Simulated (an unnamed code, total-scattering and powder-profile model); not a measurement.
# CuGe: G(r) from the structure

Space group P4/mmm (no. 123), a = 2.7425 Å, c = 3.7837 Å.

| site | atom | x | y | z |
| --- | --- | --- | --- | --- |
| 1d | Ge | 1/2 | 1/2 | 1/2 |
| 1a | Cu | 0 | 0 | 0 |

A made-up structure: cell and coordinates come from a PBEsol relaxation of a made-up starting structure.

G(r) = 4πr[ρ(r) − ρ₀] is calculated in real space: each pair gives a Gaussian of variance (Ui + Uj)(1 − δ₂/r² + Qbroad²r²) and weight bi bj/⟨b⟩², damped by exp(−(Qdamp r)²/2) and cut at Qmax. Settings: X-ray weights (bi = Z), Uiso Ge 0.0044, Cu 0.0047 Å², Qmax 30 Å⁻¹, Qdamp 0.04 Å⁻¹, Qbroad 0.02 Å⁻¹, δ₂ 1 Å², r up to 12.0 Å.

Predict G(r) up to 12 Å.

| maximum (Å) | G (Å⁻²) | heaviest pairs near it |
| --- | --- | --- |
| 2.72 | 16.9 | Ge–Cu 2.709 Å, 8 per Ge on average; Ge–Ge 2.742 Å, 4 per Ge on average; Cu–Cu 2.742 Å, 4 per Cu on average |
| 3.85 | 2.6 | Ge–Ge 3.784 to 3.878 Å, 6 per Ge on average; Cu–Cu 3.784 to 3.878 Å, 6 per Cu on average |

Weights bi bj/⟨b⟩² an atom pair: Ge–Ge 1.10, Ge–Cu 1.00, Cu–Cu 0.90.

Maxima of clear prominence from the shortest distance on, r in Å (G in Å⁻²): 2.72 (16.9), 3.85 (2.6), 4.71 (16.3), 5.44 (4.0), 6.09 (8.1), 6.66 (-0.8), 7.20 (18.2), 8.17 (6.9), 8.62 (1.3), 9.02 (2.5), 9.44 (0.9), 9.82 (13.4), 10.58 (3.7), 11.23 (4.7), 11.91 (8.2).

```text
 0.90  -0.81   1.00  -0.86   1.10  -0.99   1.20  -1.04
 1.30  -1.17   1.40  -1.21   1.50  -1.34   1.60  -1.39
 1.70  -1.52   1.80  -1.56   1.90  -1.70   2.00  -1.73
 2.10  -1.88   2.20  -1.91   2.30  -2.06   2.40  -2.03
 2.50  -1.28   2.60   5.78   2.70  16.43   2.80  10.75
 2.90   0.00   3.00  -2.37   3.10  -2.80   3.20  -2.73
 3.30  -2.96   3.40  -2.91   3.50  -3.10   3.60  -2.73
 3.70  -1.10   3.80   2.05   3.90   1.86   4.00  -1.45
 4.10  -3.36   4.20  -3.61   4.30  -3.78   4.40  -3.66
 4.50  -1.98   4.60   6.68   4.70  16.13   4.80   9.51
 4.90  -1.16   5.00  -4.04   5.10  -4.42   5.20  -4.02
 5.30  -1.37   5.40   3.37   5.50   2.44   5.60  -2.45
 5.70  -4.56   5.80  -4.34   5.90  -1.20   6.00   4.77
 6.10   8.09   6.20   3.04   6.30  -3.42   6.40  -5.20
 6.50  -4.44   6.60  -1.73   6.70  -1.17   6.80  -4.06
 6.90  -5.20   7.00  -1.80   7.10   9.84   7.20  18.22
 7.30   9.05   7.40  -2.42   7.50  -5.09   7.60  -4.90
 7.70  -4.32   7.80  -4.53   7.90  -4.49   8.00  -0.87
 8.10   4.85   8.20   6.56   8.30   1.06   8.40  -3.02
 8.50  -1.06   8.60   1.23   8.70  -0.44   8.80  -4.23
 8.90  -2.35   9.00   2.31   9.10  -0.02   9.20  -4.39
 9.30  -2.89   9.40   0.52   9.50   0.36   9.60   0.28
 9.70   6.60   9.80  13.13   9.90   9.57  10.00  -1.37
10.10  -7.15  10.20  -7.63  10.30  -5.03  10.40  -1.28
10.50   1.83  10.60   3.58  10.70  -0.81  10.80  -4.42
10.90  -4.99  11.00  -4.41  11.10  -0.34  11.20   4.45
11.30   2.59  11.40  -1.61  11.50  -0.71  11.60   1.11
11.70   1.96  11.80   4.60
```
(pairs of r in Å and G in Å⁻²)

The run (unnamed code, cell relaxation, PBEsol, spin-polarised, CuGe, 2 atoms, k-mesh 9×9×7, cutoff 420 eV) took 9.2 s on 4 threads of Arm Neoverse V1, shared host.

[Logs are printed without paths, hosts, clocks, repeated set-up lines and the standing remarks that a program may print on its own settings, such as how far it seeks lower states.]

[A formula made up here can match a known compound.]
